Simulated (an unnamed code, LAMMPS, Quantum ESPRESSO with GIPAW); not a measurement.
# 29Si and 23Na NMR of a model of gallosilicate glass

Which local units give which NMR lines? A small periodic model is made and every site computed. The system is a gallosilicate glass of 35 atoms, Si4Ga2K6Na6O17.

## 1. A classical quench

A disordered network takes many picoseconds of dynamics to form, which is cheap only with a classical potential.

4 SiO2, 1 Al2O3, 3 Na2O and 3 K2O are placed at random in a cube, melted at 3000 K and cooled at 50 K/ps under a pair potential with partial charges, then annealed from 600 K and put through a short minimisation. The parameters are a working set for making starting structures, not a validated force field for this composition.

glass.data

```
glass

35 atoms
5 atom types

0 7.9843 xlo xhi
0 7.9843 ylo yhi
0 7.9843 zlo zhi

Masses

1 28.085 # Si
2 26.982 # Al
3 22.990 # Na
4 39.098 # K
5 15.999 # O

Atoms # charge

1 1 2.4000 6.2189 5.7083 5.1526
2 1 2.4000 4.4516 6.9558 0.5501
3 1 2.4000 1.6908 4.9702 2.7173
4 1 2.4000 2.4431 0.8786 6.5598
5 2 1.8000 6.2704 3.3629 3.3927
6 2 1.8000 7.5731 5.0757 6.2839
7 3 0.6000 2.8859 4.4207 7.5412
8 3 0.6000 3.4482 2.3772 2.0260
9 3 0.6000 0.1142 0.0043 0.0681
10 3 0.6000 5.2882 7.8500 2.2972
11 3 0.6000 6.9477 2.8445 5.8619
12 3 0.6000 0.0568 6.1889 1.4088
13 4 0.6000 5.4765 2.5601 0.0223
14 4 0.6000 4.8897 4.3114 7.8231
15 4 0.6000 0.8645 2.3138 5.3236
16 4 0.6000 0.4937 1.1217 6.7088
17 4 0.6000 1.9192 6.7661 7.2713
18 4 0.6000 0.3711 3.8111 0.4660
19 5 -1.2000 2.8153 4.0469 4.2586
20 5 -1.2000 7.5662 2.2860 0.0737
21 5 -1.2000 1.8015 2.8427 0.9517
22 5 -1.2000 3.9561 5.3287 3.8217
23 5 -1.2000 1.4126 5.7495 4.8280
24 5 -1.2000 4.3305 0.3891 4.6756
[... 8 lines left out ...]
33 5 -1.2000 1.4194 4.9642 6.4537
34 5 -1.2000 1.3329 1.6440 2.1587
35 5 -1.2000 7.3476 5.2155 3.7320
```

in.glass

```
units metal
atom_style charge
boundary p p p
read_data glass.data
pair_style hybrid/overlay coul/dsf 0.25 8.0 pedone 5.5
pair_coeff * * coul/dsf
pair_coeff 1 1 pedone 0 1 1 20 # Si-Si
pair_coeff 1 2 pedone 0 1 1 20 # Si-Al
pair_coeff 1 3 pedone 0 1 1 20 # Si-Na
pair_coeff 1 4 pedone 0 1 1 20 # Si-K
pair_coeff 1 5 pedone 0.340554 2.0067 2.1 1 # Si-O
pair_coeff 2 2 pedone 0 1 1 20 # Al-Al
pair_coeff 2 3 pedone 0 1 1 20 # Al-Na
pair_coeff 2 4 pedone 0 1 1 20 # Al-K
pair_coeff 2 5 pedone 0.361581 1.900442 2.164818 0.9 # Al-O
pair_coeff 3 3 pedone 0 1 1 20 # Na-Na
pair_coeff 3 4 pedone 0 1 1 20 # Na-K
pair_coeff 3 5 pedone 0.023363 1.763867 3.006315 5 # Na-O
pair_coeff 4 4 pedone 0 1 1 20 # K-K
pair_coeff 4 5 pedone 0.011612 2.062605 3.305308 5 # K-O
pair_coeff 5 5 pedone 0.042395 1.379316 3.618701 22 # O-O
neigh_modify every 1 delay 0 check yes one 4000
minimize 1e-6 1e-6 300 3000
reset_timestep 0
timestep 0.001
velocity all create 3000 308 mom yes rot yes
thermo_style custom step temp pe press vol density
thermo 5000
fix 1 all nvt temp 3000 3000 0.1
run 20000
unfix 1
timestep 0.002
thermo 2250
dump 1 all custom 5400 quench.dump id type xs ys zs
dump_modify 1 sort id
fix 2 all nvt temp 3000 300 0.1
run 27000
unfix 2
undump 1
thermo 2500
fix 3 all npt temp 600 300 0.1 iso 1.0 1.0 1.0
run 15000
unfix 3
fix 4 all box/relax iso 0.0
minimize 1e-10 1e-8 2000 20000
write_dump all custom final.dump id type xs ys zs modify sort id
```

Started as:

```bash
> lmp -in in.glass -log none -nocite
```

Numbers of over 12 decimals in the logs are rounded to 6 here.

Log:

```text
LAMMPS
  orthogonal box = (0 0 0) to (7.9843 7.9843 7.9843)
  35 atoms
   Step          Temp          E_pair         E_mol          TotEng         Press
         0   0             -98.779821      0             -98.779821      445794.14
       115   0             -341.40931      0             -341.40931     -12594.667
115 steps with 35 atoms
Minimization stats:
  Stopping criterion = linesearch alpha is zero
  Energy initial, next-to-last, final =
     -98.779821  -341.409314137493  -341.409314137493
   Step          Temp          PotEng         Press          Volume        Density
         0   3000          -341.40931      15073.053      508.99151      2.6452108
      5000   3669.7723     -326.16464      94569.656      508.99151      2.6452108
     10000   3003.3986     -325.99968      41320.571      508.99151      2.6452108
     15000   3448.3755     -319.52639      78115.248      508.99151      2.6452108
     20000   2937.6955     -329.25588      75162.009      508.99151      2.6452108
20000 steps with 35 atoms
   Step          Temp          PotEng         Press          Volume        Density
     20000   2937.6955     -329.25588      75162.009      508.99151      2.6452108
     20250   3334.2663     -329.8741       50187.966      508.99151      2.6452108
     22500   2636.108      -332.19248      30785.028      508.99151      2.6452108
     24750   2292.7866     -332.13004      46355.941      508.99151      2.6452108
     27000   2213.1392     -330.73931      48452.775      508.99151      2.6452108
     29250   2319.0494     -333.5965       25646.047      508.99151      2.6452108
     31500   1472.4359     -334.25129      23228.961      508.99151      2.6452108
     33750   2023.3011     -336.82302      47870.055      508.99151      2.6452108
     36000   1606.6353     -336.32261      3639.9215      508.99151      2.6452108
     38250   1096.7489     -338.49883      15431.23       508.99151      2.6452108
     40500   943.3269      -337.8008      -8317.2283      508.99151      2.6452108
     42750   551.98825     -340.43562      7195.5367      508.99151      2.6452108
     45000   470.96586     -341.81212      6484.6782      508.99151      2.6452108
     47000   283.42654     -341.957        5401.0034      508.99151      2.6452108
27000 steps with 35 atoms
   Step          Temp          PotEng         Press          Volume        Density
     47000   283.42654     -341.957        5401.0034      508.99151      2.6452108
     47500   765.22604     -341.48742      8337.2749      500.08321      2.6923317
     50000   546.43347     -341.49303      10310.17       506.78083      2.6567498
     52500   494.93065     -342.02223      12342.274      491.51498      2.7392652
     55000   388.75325     -341.69179      1444.8284      516.38031      2.607361
     57500   378.76926     -342.29013      15265.476      504.05884      2.6710966
     60000   260.67063     -341.98317      11857.485      514.08722      2.6189911
     62000   293.38216     -342.15498     -6106.3209      519.33652      2.5925191
15000 steps with 35 atoms
WARNING: Energy due to 1 extra global DOFs will be included in minimizer energies
   Step          Temp          PotEng         Press          Volume        Density
     62000   293.38216     -342.15498     -6106.3209      519.33652      2.5925191
     62179   293.38216     -343.47757      2832.076       506.09965      2.6603256
179 steps with 35 atoms
Minimization stats:
  Stopping criterion = energy tolerance
  Energy initial, next-to-last, final =
     -342.154984480966  -343.477565570721  -343.477565584326
```

After the quench: Al replaced by Ga3.

## 2. Relaxing the model

Shieldings move by ppm for hundredths of an ångström, so the atoms must first be relaxed by DFT. Cell and atoms are free.

This step: DFT, PBE, plane waves, PAW, scalar-relativistic, relaxation; PAW set soft_1 (unnamed code).

input.yaml

```yaml
crystal:
  lattice:
    - [8.0480578159, 0.0, 0.0]
    - [0.0, 8.0480578159, 0.0]
    - [0.0, 0.0, 8.0480578159]
  atoms:
    - { symbol: Si, position: [0.83112, 0.807891, 0.762566] }
    - { symbol: Si, position: [0.978475, 0.428203, 0.821057] }
    - { symbol: Si, position: [0.024792, 0.983592, 0.462197] }
    - { symbol: Si, position: [0.492712, 0.466737, 0.305955] }
    - { symbol: Ga, position: [0.26795, 0.257086, 0.593787] }
    - { symbol: Ga, position: [0.317067, 0.830394, 0.236125] }
    - { symbol: K, position: [0.290271, 0.73834, 0.682273] }
    - { symbol: K, position: [0.779193, 0.215071, 0.160137] }
    - { symbol: K, position: [0.623949, 0.092745, 0.547764] }
    - { symbol: K, position: [0.574124, 0.162454, 0.953903] }
    - { symbol: K, position: [0.03247, 0.467677, 0.359338] }
    - { symbol: K, position: [0.929591, 0.722301, 0.149627] }
    - { symbol: Na, position: [0.649697, 0.482508, 0.620805] }
    - { symbol: Na, position: [0.480012, 0.902065, 0.899602] }
    - { symbol: Na, position: [0.642288, 0.807527, 0.374898] }
    - { symbol: Na, position: [0.102006, 0.029225, 0.881785] }
    - { symbol: Na, position: [0.291754, 0.526786, 0.947363] }
    - { symbol: Na, position: [0.237318, 0.201083, 0.178078] }
    - { symbol: O, position: [0.44291, 0.387742, 0.132714] }
    - { symbol: O, position: [0.967697, 0.913073, 0.647494] }
    - { symbol: O, position: [0.413555, 0.363134, 0.466769] }
    - { symbol: O, position: [0.023024, 0.390775, 0.011432] }
    - { symbol: O, position: [0.117301, 0.161739, 0.464375] }
    - { symbol: O, position: [0.343626, 0.106425, 0.723508] }
    - { symbol: O, position: [0.245469, 0.803404, 0.032079] }
    - { symbol: O, position: [0.920411, 0.626908, 0.802024] }
    - { symbol: O, position: [0.791502, 0.913322, 0.922316] }
    - { symbol: O, position: [0.1527, 0.852751, 0.381395] }
    - { symbol: O, position: [0.410513, 0.649286, 0.311018] }
    - { symbol: O, position: [0.689846, 0.486456, 0.329929] }
    - { symbol: O, position: [0.862395, 0.98452, 0.355662] }
    - { symbol: O, position: [0.151735, 0.40843, 0.711111] }
    - { symbol: O, position: [0.66092, 0.768798, 0.666679] }
    - { symbol: O, position: [0.834383, 0.314904, 0.750698] }
    - { symbol: O, position: [0.450606, 0.994756, 0.238274] }
  symmetry: { detect: false }
kpoints:
  mp_grid: { grid: [2, 2, 2] }
scf:
  occupations: { method: fermi_dirac, width: 0.05 }
hamiltonian:
  xc: pbe
  pseudopotentials: { kind: paw, paw: { folder: soft_1 } }
output:
  forces: true
  stress: true
relax:
  f_tol: 0.04
  max_steps: 160
  escape_saddle: false
  cell: { stress_tol: 0.4, fix: [] }
```

Started as:

```bash
> dft run input.yaml --threads 4 --pin off --max-ram 14336MiB --backend cpu --events-out ev --progress --plain --runs-dir out
```

Log:

```text
Engine: dft, aarch64-unknown-linux-gnu
Pseudopotentials: kind: paw
Pseudopotential: Si, paw, valence charge 4, recommended cutoff 420 eV (normal), soft_1/Si.paw
Pseudopotential: Ga, paw, valence charge 13, recommended cutoff 420 eV (normal), soft_1/Ga.paw
Pseudopotential: K, paw, valence charge 9, recommended cutoff 420 eV (normal), soft_1/K.paw
Pseudopotential: Na, paw, valence charge 9, recommended cutoff 420 eV (normal), soft_1/Na.paw
Pseudopotential: O, paw, valence charge 6, recommended cutoff 420 eV (normal), soft_1/O.paw
Functional definition: PBE
  parameter kappa = 0.804
  parameter beta = 0.066725
  exchange = pbe_x(kappa = kappa, mu = beta*pi^2/3)
  correlation = pbe_c(beta = beta)
Crystal: 35 atoms, lattice volume = 521.283 Å³
Basis set: ecut = 420 eV, 10131 PW (Γ), exchange–correlation on 108×108×108 points (8 copies of the dense FFT grid, shifted against one another)
Bands: 161, of which v1, the nominal top of the filled ones, is band 126 counted from 1 (125 counted from 0)
Symmetry: 1 space group operations
k-points: 8
Non-local potential: Si, projectors of the file, l = 0: 2, l = 1: 2, l = 2: 1
Non-local potential: Ga, projectors of the file, l = 0: 2, l = 1: 2, l = 2: 3, l = 3: 1
Non-local potential: K, projectors of the file, l = 0: 3, l = 1: 2, l = 2: 2
Non-local potential: Na, projectors of the file, l = 0: 3, l = 1: 2, l = 2: 1
Non-local potential: O, projectors of the file, l = 0: 2, l = 1: 2, l = 2: 1
PAW form: soft (Blöchl's): semilocal exchange-correlation on the pseudo side does not see the compensation charge
PAW one-centre angular grid: Si, 110 points (default); XC on 64 Gauss nodes
PAW one-centre angular grid: Ga, 590 points (default); XC on 64 Gauss nodes
PAW one-centre angular grid: K, 110 points (default); XC on 64 Gauss nodes
PAW one-centre angular grid: Na, 110 points (default); XC on 64 Gauss nodes
PAW one-centre angular grid: O, 110 points (default); XC on 64 Gauss nodes
Initial density: superposition of atomic densities (chi_scale 0.1, normalization cell, long waves kept (reshape's long-wave potential 0.43 eV rms))
Initial wavefunctions: pseudopotential atomic-orbital guess
Functional: x = pbe(κ = 0.804, μ = 0.219515), c = pbe(β = 0.066725)
SCF iter   1: F=—  HF=-37942.974056 eV  |F-HF|=—  |Δ(HF+E_count)|=         —  Δρ=7.79e-2  dr2=4.45e1  ethr=3.10e-3  ⟨swp⟩=7.0  Hψ=5858  notcnv=0  defer=122
preconditioner: auto → Resta (q_TF=auto, 2.417 Å⁻¹)  ε∞=3.5  [insulator: Δε(μ)=0.757 eV  Ē_g=14.376 eV  σ=0.050 eV  W_gap=1.00  n_scr=122 (ndim 8)  ℏωp=22.5 eV  f_vac=0.011  D(μ)=0.01/eV (n_scr^D=0)  ε∞_Penn≈3.5]
SCF iter   2: F=—  HF=-37930.287909 eV  |F-HF|=—  |Δ(HF+E_count)|=    1.27e1  Δρ=3.55e-2  dr2=1.11e1  ethr=3.10e-3  ⟨swp⟩=3.0  Hψ=2601  notcnv=0  defer=227
SCF iter   3: F=—  HF=-37926.986548 eV  |F-HF|=—  |Δ(HF+E_count)|=    3.30e0  Δρ=1.74e-2  dr2=1.81e0  ethr=3.10e-3  ⟨swp⟩=3.4  Hψ=2338  notcnv=0  defer=241
SCF iter   4: F=—  HF=-37926.586994 eV  |F-HF|=—  |Δ(HF+E_count)|=   4.00e-1  Δρ=6.79e-3  dr2=2.40e-1  ethr=7.17e-4  ⟨swp⟩=3.2  Hψ=2304  notcnv=0  defer=241
SCF iter   5: F=—  HF=-37926.599247 eV  |F-HF|=—  |Δ(HF+E_count)|=   1.23e-2  Δρ=2.75e-3  dr2=4.39e-2  ethr=9.53e-5  ⟨swp⟩=3.1  Hψ=1774  notcnv=0  defer=241
SCF iter   6: F=—  HF=-37926.609140 eV  |F-HF|=—  |Δ(HF+E_count)|=   9.89e-3  Δρ=1.62e-3  dr2=1.25e-2  ethr=1.74e-5  ⟨swp⟩=2.0  Hψ=1854  notcnv=0  defer=241
SCF iter   7: F=—  HF=-37926.611229 eV  |F-HF|=—  |Δ(HF+E_count)|=   2.09e-3  Δρ=4.07e-4  dr2=1.18e-3  ethr=4.95e-6  ⟨swp⟩=2.0  Hψ=1755  notcnv=0  defer=241
SCF iter   8: F=—  HF=-37926.612499 eV  |F-HF|=—  |Δ(HF+E_count)|=   1.27e-3  Δρ=3.20e-4  dr2=5.24e-4  ethr=4.70e-7  ⟨swp⟩=2.0  Hψ=1834  notcnv=0  defer=241
SCF iter   9: F=—  HF=-37926.612707 eV  |F-HF|=—  |Δ(HF+E_count)|=   2.07e-4  Δρ=7.95e-5  dr2=4.20e-5  ethr=2.08e-7  ⟨swp⟩=2.0  Hψ=1864  notcnv=0  defer=241
[...]
E sigma→0 (E₀):  -37932.071858 eV
Fermi energy:    4.861891 eV
--- Per-component energies (eV) ---
  E_band       = -2351.924375
  E_kinetic    = 5507.305687
  E_local      = -24546.660232  (includes V_loc(G=0)·N_el)
  E_nonlocal   = 2546.990165
  E_hartree    = 9825.320157
  E_xc         = -2620.802147
  E_vxc        = -3155.841869  (∫ρ·V_xc dr)
  E_paw        = -15265.880638  (= ΣΔE_a)
  E_vpaw       = -2354.371792  (= ΣTr[D̂ρ^β])
  E_aug_tail   = 0.013086  (compensation charges beyond the density's cutoff)
  E_ewald      = -13378.357936
  E_smearing   = -0.000000  (= −TS)
  E_closure    = 0.000000  (closes the sum)
  Σ components = -37932.071858   (vs F -37932.071858, Δ=0.00e0)
--- Forces (eV/Å), atoms counted from 1 ---
  atom   1  Si    -0.02753453    -0.00861552    -0.01254288
  atom   2  Si     0.00634409     0.00759896     0.00377739
  atom   3  Si    -0.01224146     0.00538287    -0.00692652
  atom   4  Si    -0.02541025    -0.02206904    -0.01581064
  atom   5  Ga     0.00378518     0.01509613     0.00097929
  atom   6  Ga     0.01493618     0.01119128    -0.00520517
  atom   7  K      0.00480734    -0.00294579     0.00192439
  atom   8  K     -0.02128070    -0.00203081    -0.00326370
  atom   9  K      0.00141199     0.00228453    -0.01008279
  atom  10  K      0.01526513    -0.00055698    -0.00188756
  atom  11  K      0.00031369    -0.00300829     0.00287848
  atom  12  K     -0.00359877     0.00590186    -0.01006935
  atom  13  Na    -0.00139805     0.00282700     0.00487742
  atom  14  Na    -0.00656920    -0.00547554    -0.00139352
[...]
atom  31  O      0.02362976     0.00659607     0.00512938
  atom  32  O     -0.02289944    -0.01634751    -0.01179683
  atom  33  O      0.02390722     0.00419946     0.00719269
  atom  34  O      0.00111089     0.00000543     0.00957051
  atom  35  O     -0.00938725     0.00225585    -0.00389582
  max |Σ_I F_I| component: 3.08e-5 eV/Å
--- Stress (GPa, compression-positive) ---
       -0.049235      -0.027972       0.009176
       -0.027972       0.093828       0.054807
        0.009177       0.054805       0.133269
  P = ⅓ Tr σ = 0.0593 GPa (0.593 kbar)
--- Relaxed structure (46 steps of the walk, 39 accepted, 3 SCFs on fresh bases) ---
  F+E_penalty+E_count = -37932.07185812 eV   max|allowed force component| = 2.753e-2 eV/Å   (the final SCF, on the basis selected at the relaxed cell)
  cell:  # Å, volume = 582.1557 Å³
    - [7.356346, -0.204130, 0.240988]
    - [-0.204130, 8.583042, 0.953891]
    - [0.240988, 0.953891, 9.341660]
  atoms:
    - { symbol: Si, position: [0.814081, 0.778746, 0.718213] }
    - { symbol: Si, position: [0.976216, 0.419550, 0.808845] }
    - { symbol: Si, position: [0.022907, 1.015398, 0.446208] }
    - { symbol: Si, position: [0.506087, 0.499096, 0.335295] }
    - { symbol: Ga, position: [0.262439, 0.245810, 0.615821] }
    - { symbol: Ga, position: [0.298551, 0.841162, 0.214813] }
    - { symbol: K, position: [0.279844, 0.717212, 0.606556] }
    - { symbol: K, position: [0.839523, 0.121461, 0.089048] }
    - { symbol: K, position: [0.688372, 0.125421, 0.630809] }
    - { symbol: K, position: [0.424347, 0.263903, 0.958434] }
    - { symbol: K, position: [0.034176, 0.475318, 0.384543] }
    - { symbol: K, position: [0.824746, 0.608274, 0.066554] }
    - { symbol: Na, position: [0.670570, 0.496987, 0.610775] }
    - { symbol: Na, position: [0.485505, 0.913670, 0.927885] }
    - { symbol: Na, position: [0.664679, 0.828375, 0.366095] }
    - { symbol: Na, position: [0.084008, -0.056620, 0.858764] }
    - { symbol: Na, position: [0.258426, 0.545505, 1.062254] }
    - { symbol: Na, position: [0.417041, 0.155906, 0.314425] }
    - { symbol: O, position: [0.477078, 0.420465, 0.193230] }
    - { symbol: O, position: [0.979242, 0.904456, 0.616923] }
    - { symbol: O, position: [0.460539, 0.360602, 0.492238] }
    - { symbol: O, position: [0.070720, 0.389145, -0.036133] }
    - { symbol: O, position: [0.136075, 0.178832, 0.467514] }
    - { symbol: O, position: [0.341167, 0.097613, 0.759618] }
    - { symbol: O, position: [0.181976, 0.789938, 0.062824] }
    - { symbol: O, position: [0.930083, 0.614864, 0.764271] }
    - { symbol: O, position: [0.771849, 0.854201, 0.859916] }
    - { symbol: O, position: [0.166939, 0.918123, 0.364153] }
    - { symbol: O, position: [0.360982, 0.642409, 0.339794] }
    - { symbol: O, position: [0.713199, 0.568977, 0.346464] }
    - { symbol: O, position: [0.836002, 1.055843, 0.370977] }
    - { symbol: O, position: [0.124714, 0.406405, 0.670389] }
    - { symbol: O, position: [0.639261, 0.749899, 0.629151] }
    - { symbol: O, position: [0.784810, 0.318153, 0.807173] }
    - { symbol: O, position: [0.497227, 0.983006, 0.160898] }
[key lines of the parts left out:]
SCF converged after 5 iterations
Free energy (F): -37932.071858 eV
```

It took 12 min on 4 threads of Arm Neoverse V1, shared host; peak memory 2.2 GiB.

(Continued in part 2 of 3.)

[Banner, clock, file and message-heading lines were taken out of the pw.x and gipaw.x logs.]

[Logs are printed without paths, hosts, clocks, repeated set-up lines and the standing remarks that a program may print on its own settings, such as how far it seeks lower states.]

[Hosts, paths, dates, database ids (printed as entryN), source tags and the programs' standing remarks are cut or masked in the printed files.]

[Where a shifted k mesh is named, it is that of the shielding runs; field gradients and relaxations by the unnamed code can have run on the unshifted mesh.]

[This study's Quantum ESPRESSO runs used a patched development version (8.0dev).]
